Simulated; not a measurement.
# Br on Ta(110): change of the work function, part 2 of 4

How does Br on the hollow site change the work function of Ta(110) as the layer fills?

Plane-wave DFT, PBE, built-in PAW.

So far, work function, upper face (eV): step 2 (the clean slab) 4.77.

**3. The covered slab, k-mesh 4×4×1, coverage 0.111 ML**

System of this step: Br/Ta(110). The cell holds 37 atoms: 36 Ta and 1 Br. Its edges and angles: a = 8.600 Å, b = 8.600 Å, c = 27.460 Å, α = 90.0°, β = 90.0°, γ = 70.5°. Vacuum lies along c.

The clean slab as it ended is repeated in the plane and the adsorbate is set on one face; the cell's size fixes the coverage, and the k-mesh shrinks with it to keep the sampling density about even. Adsorbate and upper layers relax, since the dipole depends on the height.

Contents of input.yaml:

```yaml
crystal:
  lattice:
    - [7.0215703371, -4.965, 0.0]
    - [7.0215703371, 4.965, 0.0]
    - [0.0, 0.0, 27.4604676772]
  atoms:
    - { symbol: Ta, position: [0.0, 0.0, 0.3277438719] }
    - { symbol: Ta, position: [0.1666666667, 0.1666666667, 0.4129763404] }
    - { symbol: Ta, position: [0.0, 0.0, 0.4982961422] }
    - { symbol: Ta, position: [0.1666666667, 0.1666666667, 0.5802085114] }
    - { symbol: Ta, position: [0.0, 0.3333333333, 0.3277438719] }
    - { symbol: Ta, position: [0.1666666667, 0.5, 0.4129763404] }
    - { symbol: Ta, position: [0.0, 0.3333333333, 0.4982961422] }
    - { symbol: Ta, position: [0.1666666667, 0.5, 0.5802085114] }
    - { symbol: Ta, position: [0.0, 0.6666666667, 0.3277438719] }
    - { symbol: Ta, position: [0.1666666667, 0.8333333333, 0.4129763404] }
    - { symbol: Ta, position: [0.0, 0.6666666667, 0.4982961422] }
    - { symbol: Ta, position: [0.1666666667, 0.8333333333, 0.5802085114] }
    - { symbol: Ta, position: [0.3333333333, 0.0, 0.3277438719] }
    - { symbol: Ta, position: [0.5, 0.1666666667, 0.4129763404] }
    - { symbol: Ta, position: [0.3333333333, 0.0, 0.4982961422] }
    - { symbol: Ta, position: [0.5, 0.1666666667, 0.5802085114] }
    - { symbol: Ta, position: [0.3333333333, 0.3333333333, 0.3277438719] }
    - { symbol: Ta, position: [0.5, 0.5, 0.4129763404] }
    - { symbol: Ta, position: [0.3333333333, 0.3333333333, 0.4982961422] }
    - { symbol: Ta, position: [0.5, 0.5, 0.5802085114] }
    - { symbol: Ta, position: [0.3333333333, 0.6666666667, 0.3277438719] }
    - { symbol: Ta, position: [0.5, 0.8333333333, 0.4129763404] }
    - { symbol: Ta, position: [0.3333333333, 0.6666666667, 0.4982961422] }
    - { symbol: Ta, position: [0.5, 0.8333333333, 0.5802085114] }
    - { symbol: Ta, position: [0.6666666667, 0.0, 0.3277438719] }
    - { symbol: Ta, position: [0.8333333333, 0.1666666667, 0.4129763404] }
    - { symbol: Ta, position: [0.6666666667, 0.0, 0.4982961422] }
    - { symbol: Ta, position: [0.8333333333, 0.1666666667, 0.5802085114] }
    - { symbol: Ta, position: [0.6666666667, 0.3333333333, 0.3277438719] }
    - { symbol: Ta, position: [0.8333333333, 0.5, 0.4129763404] }
    - { symbol: Ta, position: [0.6666666667, 0.3333333333, 0.4982961422] }
    - { symbol: Ta, position: [0.8333333333, 0.5, 0.5802085114] }
    - { symbol: Ta, position: [0.6666666667, 0.6666666667, 0.3277438719] }
    - { symbol: Ta, position: [0.8333333333, 0.8333333333, 0.4129763404] }
    - { symbol: Ta, position: [0.6666666667, 0.6666666667, 0.4982961422] }
    - { symbol: Ta, position: [0.8333333333, 0.8333333333, 0.5802085114] }
    - { symbol: Br, position: [0.28, 0.28, 0.6722561281] }
kpoints:
  mp_grid: { grid: [4, 4, 1] }
hamiltonian:
  xc: pbe
scf:
  occupations: { method: fermi_dirac, width: 0.1 }
  convergence: { dr2_threshold: 1.0e-08 }
efield:
  axis: 3
  dipole_correction: true
  ramp_position: 0.97
  ramp_width: 0.06
relax:
  f_tol: 0.02
  max_steps: 60
  constraints:
    - { sites: [0, 1, 4, 5, 8, 9, 12, 13, 16, 17, 20, 21, 24, 25, 28, 29, 32, 33] }
output:
  write_potential: true
  write_density: true
  volumetric_format: npy
```

The run is started by

```sh
$ dft run input.yaml --threads 4 --pin off --max-ram 16384MiB --backend cpu --events-out ev --progress --plain --runs-dir out
```

Numbers of over 12 decimals in the logs are rounded to 6 here.

Log:

```text
[...]
Crystal: 37 atoms, lattice volume = 1914.659 Å³
Basis set: ecut = 420 eV, 37549 PW (Γ), exchange–correlation on 120×120×384 points (8 copies of the dense FFT grid, shifted against one another)
Bands: 285, of which v1, the nominal top of the filled ones, is band 238 counted from 1 (237 counted from 0)
Symmetry: 2 space group operations
[...]
k-points: 7 of 16 (time reversal used)
[...]
SCF iter   1: F=—  HF=-360326.884657 eV  |F-HF|=—  |Δ(HF+E_count)|=         —  Δρ=6.36e-3  dr2=1.67e1  ethr=1.77e-3  p=0.018 e·Å  D=1.74e-3 V/Å  ΔV_dip=-0.05 eV  dr2_dipole=8.40e-1  V_vac-E_F(+/−)=4.92/4.97 eV  ⟨swp⟩=14.3  Hψ=11061  notcnv=0  defer=1
[...]
SCF iter  10: F=-360326.372884 eV  HF=-360326.372884 eV  |F-HF|=1.45e-8  |Δ(HF+E_count)|=   3.82e-8  Δρ=2.33e-7  dr2=2.25e-9  ethr=2.11e-12  p=0.001 e·Å  D=6.43e-5 V/Å  ΔV_dip=-0.00 eV  dr2_dipole=3.41e-12  V_vac-E_F(+/−)=4.81/4.81 eV  ⟨swp⟩=10.1  Hψ=13985  notcnv=0
SCF 1 converged in 10 iterations: F = -360326.372884 eV  dr2 = 2.25e-9
[...]
relax step   1: F+E_penalty+E_count = -360326.37288376 eV  Δ(F+E_penalty+E_count) = +0.000e0 eV  max|allowed force component| = 1.611e0 eV/Å  Δτ_max = 0.0000 Å  (10 SCF iters, accepted)
[...]
SCF iter  10: F=-360326.764162 eV  HF=-360326.764162 eV  |F-HF|=6.17e-9  |Δ(HF+E_count)|=   2.97e-8  Δρ=1.57e-7  dr2=6.85e-10  ethr=2.11e-12  p=0.079 e·Å  D=7.51e-3 V/Å  ΔV_dip=-0.21 eV  dr2_dipole=3.79e-11  V_vac-E_F(+/−)=4.60/4.81 eV  ⟨swp⟩=10.7  Hψ=14179  notcnv=0
SCF 2 converged in 10 iterations: F = -360326.764162 eV  dr2 = 6.85e-10
[...]
relax step   2: F+E_penalty+E_count = -360326.76416156 eV  Δ(F+E_penalty+E_count) = -3.913e-1 eV  max|allowed force component| = 1.024e0 eV/Å  Δτ_max = 0.1949 Å  (10 SCF iters, accepted)
SCF iter   1: F=—  HF=-360326.953053 eV  |F-HF|=—  |Δ(HF+E_count)|=         —  Δρ=1.89e-3  dr2=2.35e-1  ethr=1.60e-3  p=0.079 e·Å  D=7.51e-3 V/Å  ΔV_dip=-0.21 eV  dr2_dipole=1.51e-4  V_vac-E_F(+/−)=4.60/4.81 eV  ⟨swp⟩=6.4  Hψ=4639  notcnv=0  defer=3
[...]
SCF iter   9: F=-360326.920420 eV  HF=-360326.920420 eV  |F-HF|=1.37e-8  |Δ(HF+E_count)|=   5.57e-8  Δρ=2.69e-7  dr2=2.46e-9  ethr=2.11e-12  p=0.121 e·Å  D=1.15e-2 V/Å  ΔV_dip=-0.31 eV  dr2_dipole=2.50e-11  V_vac-E_F(+/−)=4.50/4.81 eV  ⟨swp⟩=11.1  Hψ=14911  notcnv=0
SCF 3 converged in 9 iterations: F = -360326.920420 eV  dr2 = 2.46e-9
relax step   3: F+E_penalty+E_count = -360326.92042008 eV  Δ(F+E_penalty+E_count) = -1.563e-1 eV  max|allowed force component| = 2.323e-1 eV/Å  Δτ_max = 0.1950 Å  (9 SCF iters, accepted)
[...]
relax step   4: F+E_penalty+E_count = -360326.96227243 eV  Δ(F+E_penalty+E_count) = -4.185e-2 eV  max|allowed force component| = 1.194e-1 eV/Å  Δτ_max = 0.1943 Å  (9 SCF iters, accepted)
[...]
relax step   5: F+E_penalty+E_count = -360326.97154685 eV  Δ(F+E_penalty+E_count) = -9.274e-3 eV  max|allowed force component| = 4.003e-2 eV/Å  Δτ_max = 0.1040 Å  (8 SCF iters, accepted)
[...]
relax step   6: F+E_penalty+E_count = -360326.97310269 eV  Δ(F+E_penalty+E_count) = -1.556e-3 eV  max|allowed force component| = 9.354e-2 eV/Å  Δτ_max = 0.1349 Å  (8 SCF iters, accepted)
[...]
relax step   7: F+E_penalty+E_count = -360326.97542480 eV  Δ(F+E_penalty+E_count) = -2.322e-3 eV  max|allowed force component| = 2.075e-2 eV/Å  Δτ_max = 0.0528 Å  (7 SCF iters, accepted)
SCF iter   1: F=—  HF=-360326.975670 eV  |F-HF|=—  |Δ(HF+E_count)|=         —  Δρ=1.63e-4  dr2=1.66e-3  ethr=1.14e-6  p=0.135 e·Å  D=1.28e-2 V/Å  ΔV_dip=-0.35 eV  dr2_dipole=5.54e-5  V_vac-E_F(+/−)=4.46/4.81 eV  ⟨swp⟩=3.0  Hψ=3792  notcnv=0  defer=4
[...]
SCF iter   7: F=-360326.975652 eV  HF=-360326.975652 eV  |F-HF|=4.95e-9  |Δ(HF+E_count)|=   3.63e-8  Δρ=1.47e-7  dr2=7.19e-10  ethr=2.11e-12  p=0.136 e·Å  D=1.28e-2 V/Å  ΔV_dip=-0.35 eV  dr2_dipole=2.65e-11  V_vac-E_F(+/−)=4.46/4.81 eV  ⟨swp⟩=10.4  Hψ=14150  notcnv=0
SCF 8 converged in 7 iterations: F = -360326.975652 eV  dr2 = 7.19e-10
relax step   8: F+E_penalty+E_count = -360326.97565184 eV  Δ(F+E_penalty+E_count) = -2.270e-4 eV  max|allowed force component| = 1.279e-2 eV/Å  Δτ_max = 0.0058 Å  (7 SCF iters, accepted)
NSCF: frozen V_eff on 7 k-points
[...]
SCF converged after 7 iterations
Free energy (F): -360326.975652 eV
[...]
Internal energy: -360325.327284 eV  (E = F + TS)
E sigma→0 (E₀):  -360326.151468 eV
Entropy (-TS):   -1.648368 eV (-44.550 meV/atom)
Fermi energy:    3.567628 eV
Dipole field:    D = 0.012832 V/Å  (p = 0.135781 e·Å, saw-weighted, corrected)
Work function:   Φ+ = 4.4605 eV   Φ− = 4.8129 eV
[...]
--- Forces (eV/Å), atoms counted from 1 ---
  atom   1  Ta     0.00757533     0.00000000     0.36675956
  atom   2  Ta     0.03115298     0.00000000    -0.37237862
  atom   3  Ta    -0.00302023     0.00000000    -0.00382382
  atom   4  Ta     0.00110967     0.00000000    -0.00352782
  atom   5  Ta     0.00451937    -0.01130889     0.43798169
  atom   6  Ta    -0.00105302    -0.06243669    -0.36280067
  atom   7  Ta    -0.00316470     0.00084351    -0.00228622
  atom   8  Ta    -0.00131863    -0.01278616     0.00123275
  atom   9  Ta     0.00221954     0.01416387     0.39503680
  atom  10  Ta     0.00709153    -0.05636958    -0.41816064
  atom  11  Ta    -0.00044473     0.00575155     0.00591467
  atom  12  Ta     0.00681794    -0.00091962     0.00102860
  atom  13  Ta     0.00451937     0.01130889     0.43798169
  atom  14  Ta    -0.00105302     0.06243669    -0.36280067
  atom  15  Ta    -0.00316470    -0.00084351    -0.00228622
  atom  16  Ta    -0.00131863     0.01278616     0.00123275
  atom  17  Ta     0.00219433     0.00000000     0.45322796
  atom  18  Ta    -0.03531778     0.00000000    -0.39348550
  atom  19  Ta    -0.00212372     0.00000000    -0.00001991
  atom  20  Ta    -0.00189131     0.00000000    -0.00066839
  atom  21  Ta    -0.00470397    -0.00921781     0.43988665
  atom  22  Ta    -0.00292159     0.05846628    -0.43155561
  atom  23  Ta     0.00418889     0.00094643    -0.00285901
  atom  24  Ta    -0.00441027     0.00332136     0.00106231
  atom  25  Ta     0.00221954    -0.01416387     0.39503680
  atom  26  Ta     0.00709153     0.05636958    -0.41816064
  atom  27  Ta    -0.00044473    -0.00575155     0.00591467
  atom  28  Ta     0.00681794     0.00091962     0.00102860
  atom  29  Ta    -0.00470397     0.00921781     0.43988665
  atom  30  Ta    -0.00292159    -0.05846628    -0.43155561
  atom  31  Ta     0.00418889    -0.00094643    -0.00285901
  atom  32  Ta    -0.00441027    -0.00332136     0.00106231
  atom  33  Ta    -0.00402920     0.00000000     0.38242315
  atom  34  Ta    -0.01290766     0.00000000    -0.55368807
  atom  35  Ta     0.00048229     0.00000000    -0.00284396
  atom  36  Ta     0.00162798     0.00000000     0.00247865
  atom  37  Br     0.00150712     0.00000000    -0.00341817
  max |Σ_I F_I| component: 2.27e-6 eV/Å
--- Band table (eV; the first three rows and the last of 7) ---
  k-point 0: bands = [... 234 lower, 3.4840, 3.4977, 3.5109, 3.5124, 3.5573, 3.5773, 3.7079, 3.8251, ... 43 higher]
  k-point 1: bands = [... 234 lower, 3.4249, 3.4490, 3.5244, 3.5985, 3.6492, 3.6969, 3.7460, 3.7909, ... 43 higher]
  k-point 2: bands = [... 234 lower, 3.4380, 3.4540, 3.5609, 3.5824, 3.5870, 3.6130, 3.6346, 3.6686, ... 43 higher]
  k-point 6: bands = [... 234 lower, 3.4022, 3.4089, 3.4427, 3.5629, 3.5659, 3.5675, 3.6559, 3.6719, ... 43 higher]
--- Relaxed structure (8 steps of the walk, 8 accepted, 0 SCFs on fresh bases) ---
  F+E_penalty+E_count = -360326.97565184 eV   max|allowed force component| = 1.279e-2 eV/Å
  atoms:
    - { symbol: Ta, position: [0.0, 0.0, 0.3277438719] }
    - { symbol: Ta, position: [0.1666666667, 0.1666666667, 0.412976] }
    - { symbol: Ta, position: [-4.602352551710006e-5, -4.602352551710006e-5, 0.497878] }
    - { symbol: Ta, position: [0.164691, 0.164691, 0.581524] }
    - { symbol: Ta, position: [2.7755575615628914e-17, 0.333333, 0.3277438719] }
    - { symbol: Ta, position: [0.1666666667, 0.5, 0.412976] }
    - { symbol: Ta, position: [0.000223664, 0.332867, 0.498644] }
    - { symbol: Ta, position: [0.154996, 0.512032, 0.581675] }
    - { symbol: Ta, position: [5.551115123125783e-17, 0.666667, 0.3277438719] }
    - { symbol: Ta, position: [0.166667, 0.833333, 0.412976] }
    - { symbol: Ta, position: [-0.00161448, 0.668467, 0.496932] }
    - { symbol: Ta, position: [0.165410, 0.834778, 0.580213] }
    - { symbol: Ta, position: [0.333333, 2.7755575615628914e-17, 0.3277438719] }
    - { symbol: Ta, position: [0.5, 0.1666666667, 0.412976] }
    - { symbol: Ta, position: [0.332867, 0.000223664, 0.498644] }
    - { symbol: Ta, position: [0.512032, 0.154996, 0.581675] }
    - { symbol: Ta, position: [0.3333333333, 0.3333333333, 0.3277438719] }
    - { symbol: Ta, position: [0.5, 0.5, 0.412976] }
    - { symbol: Ta, position: [0.333162, 0.333162, 0.500112] }
    - { symbol: Ta, position: [0.501476, 0.501476, 0.580840] }
    - { symbol: Ta, position: [0.333333, 0.6666666667, 0.3277438719] }
    - { symbol: Ta, position: [0.5, 0.833333, 0.412976] }
    - { symbol: Ta, position: [0.333477, 0.666168, 0.498645] }
    - { symbol: Ta, position: [0.500267, 0.831572, 0.579870] }
    - { symbol: Ta, position: [0.666667, 5.551115123125783e-17, 0.3277438719] }
    - { symbol: Ta, position: [0.833333, 0.166667, 0.412976] }
    - { symbol: Ta, position: [0.668467, -0.00161448, 0.496932] }
    - { symbol: Ta, position: [0.834778, 0.165410, 0.580213] }
    - { symbol: Ta, position: [0.6666666667, 0.333333, 0.3277438719] }
    - { symbol: Ta, position: [0.833333, 0.5, 0.412976] }
    - { symbol: Ta, position: [0.666168, 0.333477, 0.498645] }
    - { symbol: Ta, position: [0.831572, 0.500267, 0.579870] }
    - { symbol: Ta, position: [0.6666666667, 0.6666666667, 0.3277438719] }
    - { symbol: Ta, position: [0.8333333333, 0.8333333333, 0.412976] }
    - { symbol: Ta, position: [0.666623, 0.666623, 0.497879] }
    - { symbol: Ta, position: [0.833368, 0.833368, 0.579927] }
    - { symbol: Br, position: [0.318924, 0.318924, 0.654764] }
```

Run time: 22 min. Hardware: 4 threads of Arm Neoverse V1, shared host; peak memory 9.8 GiB.

This run has no spin polarisation although its electron count is odd.

The steps of the relaxation:

```tsv
step	energy less that of the first step (eV)	largest force component (eV/Å)
1	0.0000	1.6110
2	-0.3913	1.0238
3	-0.5475	0.2323
4	-0.5894	0.1194
5	-0.5987	0.0400
6	-0.6002	0.0935
7	-0.6025	0.0208
8	-0.6028	0.0128
```

The run keeps the 2 symmetry operations that it works with, so distortions that break them were not tested.

The atoms that moved most (Å):

```tsv
atom	dx	dy	dz	length
Br37	0.547	0.000	-0.480	0.728
Ta8	0.003	0.118	0.040	0.124
Ta16	0.003	-0.118	0.040	0.124
Ta19	-0.002	0.000	0.050	0.050
Ta4	-0.028	0.000	0.036	0.046
Ta27	0.001	-0.017	-0.037	0.041
Ta11	0.001	0.017	-0.037	0.041
Ta20	0.021	0.000	0.017	0.027
```

Final coordinates:

```
Ta Br
1.0
     7.02157   -4.96500    0.00000
     7.02157    4.96500    0.00000
     0.00000    0.00000   27.46047
Ta Br
36 1
Cartesian
  0.0000 0.0000 9.0000
  2.3405 0.0000 11.3405
  -0.0006 0.0000 13.6720
  2.3128 0.0000 15.9689
  2.3405 1.6550 9.0000
  4.6810 1.6550 11.3405
  2.3388 1.6516 13.6930
  4.6836 1.7727 15.9731
  4.6810 3.3100 9.0000
  7.0216 3.3100 11.3405
  4.6823 3.3270 13.6460
  7.0229 3.3234 15.9329
  2.3405 -1.6550 9.0000
  4.6810 -1.6550 11.3405
  2.3388 -1.6516 13.6930
  4.6836 -1.7727 15.9731
  4.6810 0.0000 9.0000
  7.0216 0.0000 11.3405
  4.6786 0.0000 13.7333
  7.0423 0.0000 15.9501
  7.0216 1.6550 9.0000
  9.3621 1.6550 11.3405
  7.0191 1.6518 13.6930
  9.3516 1.6449 15.9235
  4.6810 -3.3100 9.0000
  7.0216 -3.3100 11.3405
  4.6823 -3.3270 13.6460
  7.0229 -3.3234 15.9329
  7.0216 -1.6550 9.0000
  9.3621 -1.6550 11.3405
  7.0191 -1.6518 13.6930
  9.3516 -1.6449 15.9235
  9.3621 0.0000 9.0000
  11.7026 0.0000 11.3405
  9.3615 0.0000 13.6720
  11.7031 0.0000 15.9251
  4.4787 0.0000 17.9801
```

Numbers from this step:

```
energy at zero smearing        : -360326.1515 eV
work function, upper face      : 4.461 eV
work function, lower face      : 4.813 eV
dipole along the normal        : 0.1358 e·Å
step between the vacuum levels : -0.3524 eV
```

Running mean over 2.341 Å of the planar mean; the ramp of the sawtooth is left out. Electron's electrostatic potential energy less the Fermi level against z:

```tsv
z (Å)	electron's electrostatic potential energy less the Fermi level (eV)
4	4.81
5	4.79
6	4.62
7	2.97
8	-5.20
9	-10.1
10	-10.0
11	-9.98
12	-9.97
13	-9.96
14	-10.2
15	-10.7
16	-10.2
17	-5.61
18	1.68
19	3.51
20	4.38
21	4.46
22	4.46
23	4.46
24	4.46
```

The relaxation took 8 steps and lowered the energy by 0.60 eV; the largest force on the free atoms ends at 0.013 eV/Å.

The covered face has 4.46 eV, -0.31 eV against the clean one; the bare back face has moved by -0.00 eV, a measure of how thin the slab is.

(Continued in part 3 of 4.)

[Logs are printed without paths, hosts, clocks, repeated set-up lines and the standing remarks that a program may print on its own settings, such as how far it seeks lower states.]

[Hosts, paths, dates, database ids (printed as entryN), source tags and the programs' standing remarks are cut or masked in the printed files.]

[Maps of the electrostatic potential energy from the program leave out the sawtooth potential of an applied field or a dipole correction, so their vacuum need not be flat; planar profiles and work functions include it.]
